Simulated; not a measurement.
## ZrSe2/ZrSe2 (1T multilayer): band gap by G0W0 on LDA

Wanted: the fundamental gap of ZrSe2/ZrSe2 (1T multilayer) with a many-body correction, and what it costs.

Program: an electronic-structure code. Level of theory: LDA, then G0W0 on it, plane waves, PAW. Results are calculated unless marked as measured.

## 1. The starting structure

The cell holds 6 atoms: 2 Zr and 4 Se. Its edges and angles: a = 3.790 Å, b = 3.790 Å, c = 46.000 Å, α = 90.0°, β = 90.0°, γ = 120.0°. Regions: layer 1 (ZrSe2), 3 atoms (1 Zr and 2 Se); layer 2 (ZrSe2), 3 atoms (1 Zr and 2 Se). Vacuum lies along c.

The start is a generated structure, not a measured one. The Coulomb interaction is cut off across the vacuum.

## 2. Relaxing the structure

A relaxation at this level of theory: leftover forces would pass straight into the levels.

This step: DFT, LDA, plane waves, PAW; PAW set soft_1.

input.yaml reads:

```yaml
crystal:
  lattice:
    - [3.79, 0.0, 0.0]
    - [-1.895, 3.2822362803, 0.0]
    - [0.0, 0.0, 46.0]
  atoms:
    - { symbol: Zr, position: [0.0, 0.0, 0.4319565218] }
    - { symbol: Se, position: [0.3333333333, 0.6666666667, 0.4663043478] }
    - { symbol: Se, position: [0.6666666667, 0.3333333333, 0.3976086956] }
    - { symbol: Zr, position: [0.0, 0.0, 0.5680434782] }
    - { symbol: Se, position: [0.3333333333, 0.6666666667, 0.6023913044] }
    - { symbol: Se, position: [0.6666666667, 0.3333333333, 0.5336956522] }
  periodic: [true, true, false]
kpoints:
  mp_grid: { grid: [6, 6, 1] }
hamiltonian:
  xc: lda
  pseudopotentials: { kind: paw, paw: { folder: soft_1 }, xc_functional: pbe }
scf:
  occupations: { method: fermi_dirac, width: 0.02 }
relax:
  f_tol: 0.01
  max_steps: 100
  cell: {}
```

Started as:

```console
$ dft run input.yaml --threads 4 --pin off --max-ram 17510MiB --backend cpu --events-out ev --progress --plain --runs-dir out
```

Numbers of over 12 decimals in the logs are rounded to 6 here.

Log:

```text
Engine: dft, aarch64-unknown-linux-gnu
Pseudopotentials: kind: paw
Pseudopotential: Zr, paw, valence charge 12, recommended cutoff 420 eV (normal), soft_1/Zr.paw
Pseudopotential: Se, paw, valence charge 16, recommended cutoff 420 eV (normal), soft_1/Se.paw
Functional definition: SPW92
  exchange = slater_x
  correlation = pw_c
Crystal: 6 atoms, lattice volume = 572.225 Å³
Basis set: ecut = 420 eV, 11205 PW (Γ)
Bands: 53, of which v1, the nominal top of the filled ones, is band 44 counted from 1 (43 counted from 0)
Symmetry: 12 space group operations
Space group: P-3m1 (ITA 164), of the structure as read, at distance tolerance 8.3e-5 Å
k-points: 7 of 36
Non-local potential: Zr, projectors of the file, l = 0: 3, l = 1: 2, l = 2: 2, l = 3: 1
Non-local potential: Se, projectors of the file, l = 0: 2, l = 1: 2, l = 2: 3, l = 3: 1
PAW form: soft (Blöchl's): semilocal exchange-correlation on the pseudo side does not see the compensation charge
PAW frozen core: Zr, regenerated for the run's functional, and the local potential with it (the file was generated under x = pbe(κ = 0.804, μ = 0.219515), c = pbe(β = 0.066725))
PAW frozen core: Se, regenerated for the run's functional, and the local potential with it (the file was generated under x = pbe(κ = 0.804, μ = 0.219515), c = pbe(β = 0.066725))
PAW one-centre angular grid: Zr, 590 points (default); XC on 64 Gauss nodes
PAW one-centre angular grid: Se, 590 points (default); XC on 64 Gauss nodes
Initial density: superposition of atomic densities (neutral atoms: chi_scale 0, normalization atom)
Initial wavefunctions: pseudopotential atomic-orbital guess
Functional: x = slater, c = lda
SCF iter   1: F=—  HF=-29696.973099 eV  |F-HF|=—  |Δ(HF+E_count)|=         —  Δρ=2.02e-2  dr2=3.63e0  ethr=3.10e-3  ⟨swp⟩=15.0  Hψ=1898  notcnv=0
preconditioner: auto → Resta (q_TF=auto, 1.997 Å⁻¹)  ε∞=2.2  [insulator: Δε(μ)=1.027 eV  Ē_g=8.146 eV  σ=0.020 eV  W_gap=1.00  n_scr=82 (ndim 8)  ℏωp=8.8 eV  f_vac=0.714  D(μ)=0.00/eV (n_scr^D=0)  ε∞_Penn≈2.2  vacuum switching on, ρ_ref=4.8e-3 e/Å³]
SCF iter   2: F=—  HF=-29695.929832 eV  |F-HF|=—  |Δ(HF+E_count)|=    1.04e0  Δρ=8.05e-3  dr2=6.56e-1  ethr=3.10e-3  ⟨swp⟩=4.3  Hψ=788  notcnv=0  defer=21
SCF iter   3: F=—  HF=-29695.823367 eV  |F-HF|=—  |Δ(HF+E_count)|=   1.06e-1  Δρ=4.82e-3  dr2=2.16e-1  ethr=7.45e-4  ⟨swp⟩=3.4  Hψ=631  notcnv=0  defer=21
SCF iter   4: F=—  HF=-29695.784880 eV  |F-HF|=—  |Δ(HF+E_count)|=   3.85e-2  Δρ=1.63e-3  dr2=1.57e-2  ethr=2.46e-4  ⟨swp⟩=3.7  Hψ=616  notcnv=0  defer=21
SCF iter   5: F=—  HF=-29695.787924 eV  |F-HF|=—  |Δ(HF+E_count)|=   3.04e-3  Δρ=8.12e-4  dr2=4.17e-2  ethr=1.79e-5  ⟨swp⟩=3.4  Hψ=757  notcnv=0  defer=21
SCF iter   6: F=—  HF=-29695.783914 eV  |F-HF|=—  |Δ(HF+E_count)|=   4.01e-3  Δρ=1.73e-4  dr2=2.45e-4  ethr=1.79e-5  ⟨swp⟩=2.9  Hψ=535  notcnv=0  defer=21
SCF iter   7: F=—  HF=-29695.783979 eV  |F-HF|=—  |Δ(HF+E_count)|=   6.56e-5  Δρ=6.02e-5  dr2=1.90e-5  ethr=2.78e-7  ⟨swp⟩=3.6  Hψ=790  notcnv=0  defer=21
SCF iter   8: F=—  HF=-29695.784084 eV  |F-HF|=—  |Δ(HF+E_count)|=   1.05e-4  Δρ=1.83e-5  dr2=2.27e-6  ethr=2.16e-8  ⟨swp⟩=3.1  Hψ=748  notcnv=0  defer=21
SCF iter   9: F=—  HF=-29695.784084 eV  |F-HF|=—  |Δ(HF+E_count)|=   1.90e-7  Δρ=5.56e-6  dr2=1.44e-7  ethr=2.58e-9  ⟨swp⟩=3.0  Hψ=752  notcnv=0  defer=21
SCF iter  10: F=-29695.784084 eV  HF=-29695.784084 eV  |F-HF|=5.22e-9  |Δ(HF+E_count)|=   7.13e-8  Δρ=2.31e-6  dr2=3.48e-8  ethr=1.14e-10  ⟨swp⟩=6.3  Hψ=1533  notcnv=0
SCF 1 converged in 10 iterations: F = -29695.784084 eV  dr2 = 3.48e-8
  greatest PAW one-centre occupation: 1.000 electrons in one spin orbital (limit 2), on the Se atom at site 5 (counted from 0), in its partial waves of l = 2
relax step   1: F+E_penalty+E_count = -29695.78408424 eV  Δ(F+E_penalty+E_count) = +0.000e0 eV  max|allowed force component| = 4.961e-1 eV/Å  Δτ_max = 0.0000 Å  P = -5.312 N/m  Ω = 572.225 Å³  fix = [c, alpha, beta]  reactions: c +0.000 N/m  (10 SCF iters, dr2 threshold 1.00e-7 eV, accepted)
[...]
relax step   2: F+E_penalty+E_count = -29695.76748682 eV  Δ(F+E_penalty+E_count) = +1.660e-2 eV  max|allowed force component| = 8.776e-1 eV/Å  Δτ_max = 0.1929 Å  P = +4.440 N/m  Ω = 547.401 Å³  energy of the carried Pulay correction = +6.106e-4 eV  fix = [c, alpha, beta]  (8 SCF iters, dr2 threshold 6.00e-7 eV, rejected (line search))
[...]
relax step   3: F+E_penalty+E_count = -29695.89661948 eV  Δ(F+E_penalty+E_count) = -1.125e-1 eV  max|allowed force component| = 1.269e-1 eV/Å  Δτ_max = 0.0947 Å  P = -0.542 N/m  Ω = 548.833 Å³  energy of the carried Pulay correction = +5.746e-4 eV  fix = [c, alpha, beta]  reactions: c -0.000 N/m  (12 SCF iters, accepted)
[...]
relax step   4: F+E_penalty+E_count = -29695.90326382 eV  Δ(F+E_penalty+E_count) = -6.644e-3 eV  max|allowed force component| = 1.143e-2 eV/Å  Δτ_max = 0.0968 Å  P = -0.018 N/m  Ω = 549.390 Å³  energy of the carried Pulay correction = +5.607e-4 eV  fix = [c, alpha, beta]  reactions: c -0.000 N/m  (8 SCF iters, dr2 threshold 6.00e-7 eV, accepted)
[...]
relax step   5: F+E_penalty+E_count = -29695.90354508 eV  Δ(F+E_penalty+E_count) = -2.813e-4 eV  max|allowed force component| = 2.270e-2 eV/Å  Δτ_max = 0.0255 Å  P = +0.075 N/m  Ω = 549.144 Å³  energy of the carried Pulay correction = +5.668e-4 eV  fix = [c, alpha, beta]  reactions: c +0.000 N/m  (9 SCF iters, dr2 threshold 8.17e-9 eV, accepted)
[...]
relax step   6: F+E_penalty+E_count = -29695.90368735 eV  Δ(F+E_penalty+E_count) = -1.423e-4 eV  max|allowed force component| = 8.843e-4 eV/Å  Δτ_max = 0.0078 Å  P = +0.003 N/m  Ω = 549.099 Å³  energy of the carried Pulay correction = +5.680e-4 eV  fix = [c, alpha, beta]  reactions: c +0.000 N/m  (8 SCF iters, dr2 threshold 3.22e-8 eV, accepted)
[...]
relax step   7: F+E_penalty+E_count = -29695.90310223 eV  Δ(F+E_penalty+E_count) = +5.851e-4 eV  max|allowed force component| = 8.078e-4 eV/Å  Δτ_max = 0.0000 Å  P = +0.004 N/m  Ω = 549.099 Å³  fix = [c, alpha, beta]  reactions: c +0.000 N/m  stress off target by 3.69e-3 N/m on what of the cell is left free  SCF on the basis re-selected at this cell (its energy is not comparable with the rows above)  (7 SCF iters)
basis re-selected at this cell: Δ(F+E_penalty+E_count) = +5.851e-4 eV, ΔP = +0.001 N/m vs the last step (what re-selecting the basis moved, of the pressure what is left beyond the Pulay correction that the steps carried, after the strain that the cell walked since its last selection, with what the two solves' SCF thresholds leave and, on support functions, any second-order correction that the steps lacked; it is no measure of the basis error at this ecutwfc). The dense FFT grid was sized anew with the basis: this SCF ran on 25×25×320 points, the steps before it on 27×27×320, so part of this shift can come from that change (see relax.cell in the input reference). [rest of the remark cut]
SCF converged after 7 iterations
Free energy (F): -29695.903102 eV
Harris-Foulkes:  -29695.903102 eV  (|F-HF|=6.55e-11)
Internal energy: -29695.902690 eV  (E = F + TS)
E sigma→0 (E₀):  -29695.902896 eV
Entropy (-TS):   -0.000412 eV (-0.069 meV/atom)
Fermi energy:    -5.557857 eV
--- Per-component energies (eV) ---
  E_band       = -3071.563384
  E_kinetic    = 1081.037474
  E_local      = -464448.561292  (includes V_loc(G=0)·N_el)
  E_nonlocal   = -1247.692142
  E_hartree    = 231622.603767
  E_xc         = -648.817515
  E_vxc        = -730.547608  (∫ρ·V_xc dr)
  E_paw        = -13900.142566  (= ΣΔE_a)
  E_vpaw       = -971.007259  (= ΣTr[D̂ρ^β])
  E_aug_tail   = -0.001543  (compensation charges beyond the density's cutoff)
  E_ewald      = 217836.060887
  E_core_change = 9.610240  (= ΣΔE_core)
  E_smearing   = -0.000412  (= −TS)
  E_closure    = -0.000000  (closes the sum)
  Σ components = -29695.903102   (vs F -29695.903102, Δ=0.00e0)
--- Forces (eV/Å), atoms counted from 1 ---
  atom   1  Zr    -0.00000000     0.00000000     0.00058728
  atom   2  Se    -0.00000000     0.00000000     0.00022377
  atom   3  Se     0.00000000    -0.00000000     0.00080783
  atom   4  Zr     0.00000000    -0.00000000    -0.00058728
  atom   5  Se    -0.00000000     0.00000000    -0.00080783
  atom   6  Se    -0.00000000    -0.00000000    -0.00022377
  max |Σ_I F_I| component: 2.31e-18 eV/Å
--- 2D stress c σ (N/m, compression-positive) ---
        0.003687      -0.000000      -0.000000
       -0.000000       0.003687      -0.000000
       -0.000000      -0.000000       0.000000
  P = ½ c Tr σ = 0.0037 N/m
--- Relaxed structure (6 steps of the walk, 5 accepted, 1 SCFs on fresh bases) ---
  F+E_penalty+E_count = -29695.90310223 eV   max|allowed force component| = 8.078e-4 eV/Å   (the final SCF, on the basis selected at the relaxed cell)
  cell:  # Å, volume = 549.0987 Å³
    - [3.712624, 0, 0]
    - [-1.856312, 3.215227, 0]
    - [0, 0, 46.0]
  atoms:
    - { symbol: Zr, position: [0, 0, 0.435321] }
    - { symbol: Se, position: [0.333333, 0.666667, 0.469504] }
    - { symbol: Se, position: [0.666667, 0.333333, 0.401304] }
    - { symbol: Zr, position: [0, 0, 0.564679] }
    - { symbol: Se, position: [0.333333, 0.666667, 0.598696] }
    - { symbol: Se, position: [0.666667, 0.333333, 0.530496] }
```

The job ended after 20 s (4 threads of Arm Neoverse V2, shared host; peak memory 1.1 GiB).

The steps of the relaxation:

| step | energy less that of the first step (eV) | largest force component (eV/Å) | volume (Å³) |
| --- | --- | --- | --- |
| 1 | 0.0000 | 0.4961 | 572.23 |
| 2 | 0.0166 | 0.8776 | 547.40 |
| 3 | -0.1125 | 0.1269 | 548.83 |
| 4 | -0.1192 | 0.0114 | 549.39 |
| 5 | -0.1195 | 0.0227 | 549.14 |
| 6 | -0.1196 | 0.0009 | 549.10 |
| 7* | -0.1190 | 0.0008 | 549.10 |

Relaxation steps marked * repeat the geometry before them on a plane-wave basis chosen anew for their cell, so energy and pressure can jump there. Relaxation step 2 was tried and not accepted.

The run keeps the 12 symmetry operations that it works with, so distortions that break them were not tested.

| cell as run | before | after | change |
| --- | --- | --- | --- |
| a (Å) | 3.790 | 3.713 | -2.0 % |
| b (Å) | 3.790 | 3.713 | -2.0 % |

The atoms that moved most (Å, along periodic axes as changes of fractional coordinates times the final cell, across vacuum about the mean position):

| atom | dx | dy | dz | length |
| --- | --- | --- | --- | --- |
| Se3 | 0.000 | 0.000 | 0.170 | 0.170 |
| Se5 | 0.000 | 0.000 | -0.170 | 0.170 |
| Zr4 | 0.000 | 0.000 | -0.155 | 0.155 |
| Zr1 | 0.000 | 0.000 | 0.155 | 0.155 |
| Se2 | 0.000 | 0.000 | 0.147 | 0.147 |
| Se6 | 0.000 | 0.000 | -0.147 | 0.147 |

Final coordinates:

```xyz
6
Lattice="3.7126 0.0000 0.0000 -1.8563 3.2152 0.0000 0.0000 0.0000 46.0000" Properties=species:S:1:pos:R:3
Zr    0.0000    0.0000   20.0248
Se    0.0000    2.1435   21.5972
Se    1.8563    1.0717   18.4600
Zr    0.0000    0.0000   25.9752
Se    0.0000    2.1435   27.5400
Se    1.8563    1.0717   24.4028
```

## 3. Bands along the symmetry lines

Levels along a band path, at the cheap level, show where the edges lie and whether the meshes to come will hold them.

The cell differs from the one that the last finished run ended in (c 46.000 → 41.400 Å).

input.yaml reads:

```yaml
crystal:
  lattice:
    - [3.7126241146, 0.0, 0.0]
    - [-1.8563120573, 3.2152267979, 0.0]
    - [0.0, 0.0, 41.4]
  atoms:
    - { symbol: Zr, position: [0.0, 0.0, 0.4281342289] }
    - { symbol: Se, position: [0.3333333333, 0.6666666667, 0.4661160946] }
    - { symbol: Se, position: [0.6666666667, 0.3333333333, 0.39033827] }
    - { symbol: Zr, position: [0.0, 0.0, 0.5718657711] }
    - { symbol: Se, position: [0.3333333333, 0.6666666667, 0.60966173] }
    - { symbol: Se, position: [0.6666666667, 0.3333333333, 0.5338839054] }
  periodic: [true, true, false]
kpoints:
  mp_grid: { grid: [6, 6, 1] }
  band_path:
    path:
      - [0, 0, 0]
      - [0.5, 0, 0]
      - [0.3333333333333, 0.3333333333333, 0]
      - [0, 0, 0]
    npoints: 10
hamiltonian:
  xc: lda
  pseudopotentials: { kind: paw, paw: { folder: soft_1 }, xc_functional: pbe }
scf:
  occupations: { method: fermi_dirac, width: 0.02 }
  n_extra_bands: 6
output:
  eigenvalues: true
  forces: true
  stress: true
  write_density: true
  write_potential: true
  elf: true
  volumetric_format: npy
```

Log:

```text
[...]
Crystal: 6 atoms, lattice volume = 494.189 Å³
Basis set: ecut = 420 eV, 9715 PW (Γ)
Bands: 50, of which v1, the nominal top of the filled ones, is band 44 counted from 1 (43 counted from 0)
Symmetry: 12 space group operations
[...]
k-points: 7 of 36
[...]
SCF iter   1: F=—  HF=-29697.035562 eV  |F-HF|=—  |Δ(HF+E_count)|=         —  Δρ=2.10e-2  dr2=3.25e0  ethr=3.10e-3  ⟨swp⟩=10.7  Hψ=1668  notcnv=0
[...]
SCF iter   9: F=-29695.903107 eV  HF=-29695.903107 eV  |F-HF|=4.81e-9  |Δ(HF+E_count)|=   2.48e-7  Δρ=2.79e-6  dr2=2.67e-8  ethr=1.14e-10  ⟨swp⟩=23.7  Hψ=3532  notcnv=0
SCF 1 converged in 9 iterations: F = -29695.903107 eV  dr2 = 2.67e-8
[...]
NSCF: frozen V_eff on 31 k-points
WARN: The output density's exchange-correlation potential varies sharply where the density is thin. Do not read a vacuum level from v_tot or v_xc, or from such a field of the output density. On a cell that repeats whose density bears no net charge and no dipole along the vacuum's axis use v_es (v_loc + v_h of the components); under efield.dipole_correction with no amplitude use v_es + v_field, which holds any externa [...]
SCF converged after 9 iterations
Free energy (F): -29695.903107 eV
[...]
Internal energy: -29695.902695 eV  (E = F + TS)
E sigma→0 (E₀):  -29695.902901 eV
Entropy (-TS):   -0.000412 eV (-0.069 meV/atom)
Fermi energy:    -5.557883 eV
[...]
--- Forces (eV/Å), atoms counted from 1 ---
  atom   1  Zr     0.00000000    -0.00000000     0.00063157
  atom   2  Se    -0.00000000    -0.00000000     0.00017966
  atom   3  Se     0.00000000     0.00000000     0.00080723
  atom   4  Zr     0.00000000     0.00000000    -0.00063157
  atom   5  Se     0.00000000    -0.00000000    -0.00080723
  atom   6  Se    -0.00000000     0.00000000    -0.00017966
  max |Σ_I F_I| component: 2.31e-18 eV/Å
--- 2D stress c σ (N/m, compression-positive) ---
        0.003413       0.000000       0.000000
       -0.000000       0.003413       0.000000
        0.000000       0.000000       0.000000
  P = ½ c Tr σ = 0.0034 N/m
--- Band table (eV; the first three rows and the last of 7) ---
  k-point 0: bands = [... 40 lower, -5.7857, -5.7857, -5.6382, -5.6382, -4.6838, -4.6838, -4.6609, -4.6609, ... 2 higher]
  k-point 1: bands = [... 40 lower, -6.7754, -6.5328, -6.3602, -6.1217, -4.7423, -4.7242, -3.8699, -3.8406, ... 2 higher]
  k-point 2: bands = [... 40 lower, -7.3197, -6.9497, -6.7318, -6.6588, -5.2661, -5.1549, -3.2712, -3.1990, ... 2 higher]
  k-point 6: bands = [... 40 lower, -8.0489, -7.8456, -7.8456, -7.5999, -3.8716, -3.8363, -3.4482, -3.4482, ... 2 higher]
```

Run time: 7.1 s. Hardware: 4 threads; peak memory 1 GiB.

In the SCF lines HF is the Harris–Foulkes energy and dr2 the Hartree energy of the density residual, in eV; the loop may stop once dr2 is under the threshold and the program's other checks hold. Hψ counts applications of the Hamiltonian.

Numbers from this step:

```
filled bands                    : 44
gap                             : 0.1689 eV
valence top at                  : Γ
conduction bottom at            : M
least direct gap                : 0.9544 eV
cell height                     : 41.4 Å
thickness between outer atoms   : 9.080 Å
ionisation potential (top face) : 5.638 eV
electron affinity (top face)    : 5.469 eV
```

The gap is indirect, with the least direct gap 0.79 eV higher.

The electronic bands at the labelled points (eV, zero at the top of the highest nominally filled band):

| point | band 41 | band 42 | band 43 | band 44 | band 45 | band 46 | band 47 | band 48 |
| --- | --- | --- | --- | --- | --- | --- | --- | --- |
| Γ | -0.15 | -0.15 | 0.00 | 0.00 | 0.95 | 0.95 | 0.98 | 0.98 |
| halfway | -1.20 | -1.20 | -1.01 | -0.70 | 0.62 | 0.68 | 2.13 | 2.20 |
| M | -2.06 | -1.30 | -1.29 | -1.03 | 0.17 | 0.30 | 2.61 | 2.62 |
| halfway | -2.44 | -2.11 | -1.86 | -1.56 | 0.97 | 1.20 | 2.53 | 2.57 |
| K | -2.41 | -2.21 | -2.21 | -1.96 | 1.77 | 1.80 | 2.19 | 2.19 |
| halfway | -1.94 | -1.91 | -1.05 | -0.89 | 1.17 | 1.30 | 1.62 | 1.83 |
| Γ | -0.15 | -0.15 | 0.00 | 0.00 | 0.95 | 0.95 | 0.98 | 0.98 |

ELF in the ca plane at fractional y = 0.000, with atoms of Zr within 0.2 Å of it. It is the smooth field of the valence electrons, not physical close to the nuclei.

Ten even steps from '0' (0.00) to '9' (0.74), each cell a mean:
```
00000000000000000001116978931110000111398796
00000000000000000123423899623431001343269983
00000000000000001367863333247863003687423333
00000000000000014689997312489985115899842137
00000000000000025899998533799996116999973358
00000000000000024799998423699996116999963248
00000000000000012578985222368974114798632225
00000000000000001245642577425642002465247752
00000000000000000012215999931210000121399995
00000000000000000000017935940000000000495397
```
Columns run along c (16.0 Å, from fractional 0.22 to 0.60 of the cell), rows up along a (3.7 Å). Atoms in or near the plane, at fractional coordinates: Zr at (0.43, 0.00), Zr at (0.57, 0.00).

Electrostatic potential energy in the ca plane at fractional y = 0.000, with atoms of Zr within 0.2 Å of it. With pseudopotentials it is smooth inside the atoms' cores, unlike the true potential.

Ten even steps from '0' (-62 eV) to '9' (0 eV), each cell a mean:
```
99999999999999999999984000168999999998610004
99999999999999999999987312479999999999742137
99999999999999999999998766789999999999876678
99999999999999999999889888898899999988988889
99999999999999999998889999998899999988999999
99999999999999999998889999998899999988999999
99999999999999999999998888889999999999888888
99999999999999999999987544689999999999864457
99999999999999999999985100378999999998730015
99999999999999999999984000168999999998610004
```
Columns run along c (16.0 Å, from fractional 0.22 to 0.60 of the cell; values clipped at the 3rd and 97th percentile), rows up along a (3.7 Å). Atoms in or near the plane, at fractional coordinates: Zr at (0.43, 0.00), Zr at (0.57, 0.00).

(Continued in part 2 of 2.)

[Paths, hosts, dates, memory and timing lines, banners, echoed tables and standing remarks are left out of the program output.]

[Logs are printed without paths, hosts, clocks, repeated set-up lines and the standing remarks that a program may print on its own settings, such as how far it seeks lower states.]

[Runs of the session that timed out or met a known fault of the program may be left out.]

[Cells called generated may have been cut or substituted from an entry of the Crystallography Open Database or the Materials Project.]

[Hosts, paths, dates, database ids (printed as entryN), source tags and the programs' standing remarks are cut or masked in the printed files.]
